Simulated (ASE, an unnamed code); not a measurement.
## 1/2<111> screw dislocation dipole in a Li-W solid solution (120 atoms): a reference run and its variants

The cell holds 120 atoms: 90 Li and 30 W. Its edges and angles: a = 33.534 Å, b = 24.247 Å, c = 2.964 Å, α = 93.5°, β = 90.0°, γ = 90.0°. It derives from Li and W. Bcc Li lattice (a = 3.4226 Å, the value set for the mixture), x, y, z along [11-2], [-110], [111], 4 x 5 x 1 period; two opposite 1/2<111> screw dislocations along z, half a cell apart on one glide plane, laid by the isotropic elastic field summed over images, cell tilted by half the Burgers vector; 30 of 120 Li sites given to W at random (lattice constant by Vegard's rule between Li and W); not relaxed, displaced by a Gaussian of 0.02 Å.

Geometry: as in the input.

Reference run: Kohn-Sham DFT, PBE, PAW (set soft_2), plane waves (unnamed code), cutoff 420 eV, k-mesh 1×1×7, methfessel-paxton smearing of 0.15 eV.

* r.m.s. force component: 0.6962 eV/Å
* pressure: -10.32 GPa
* spacing of highest filled and lowest empty level: 0.0127 eV
* SCF cycles: 11
* time: 3.1 min on 4 threads of Intel Xeon 6975P-C (Granite Rapids), shared host

**Question.** The same geometry is run again with each of these changes. How far do the results move, and how long does each run take?
- support functions low
- Γ point alone
- support functions medium

Differences are against the plane-wave reference (Kohn-Sham DFT, PBE, PAW (set soft_2), plane waves), whose r.m.s. force component is 0.696 eV/Å. Energies are set beside the reference only for runs with its functional, potentials and electron count. Times are for 4 threads of Intel Xeon 6975P-C (Granite Rapids), shared host. The reference's time includes the DOS, ELF and grids, which some other runs skip.

| run | Δ force, r.m.s. (meV/Å) | share of r.m.s. force (%) | Δ energy (meV/atom) | Δ pressure (GPa) | cycles | time | host memory (GiB) |
| --- | --- | --- | --- | --- | --- | --- | --- |
| reference | - | - | - | - | 11 | 3.1 min | 6.7 |
| support functions low | 0.335 | 0.0481 | -0.350 | 0.0023 | 10 | 1.9 min | 4.5 |
| Γ point alone | 578 | 83.0 | -1127 | -2.76 | 12 | 22 s | 3.4 |
| support functions medium | 0.289 | 0.0415 | -0.351 | 0.0022 | 11 | 2.1 min | 4.5 |

Among numerical settings the force difference runs from 0.29 meV/Å (support functions medium) to 578 meV/Å (Γ point alone). Differences between support functions and plane waves include what basis error the plane-wave run still has. The cell is under 6 Å thick along one periodic direction, so every atom has periodic images of itself close by, which move with it.

[Hosts, paths, dates, database ids (printed as entryN), source tags and the programs' standing remarks are cut or masked in the printed files.]
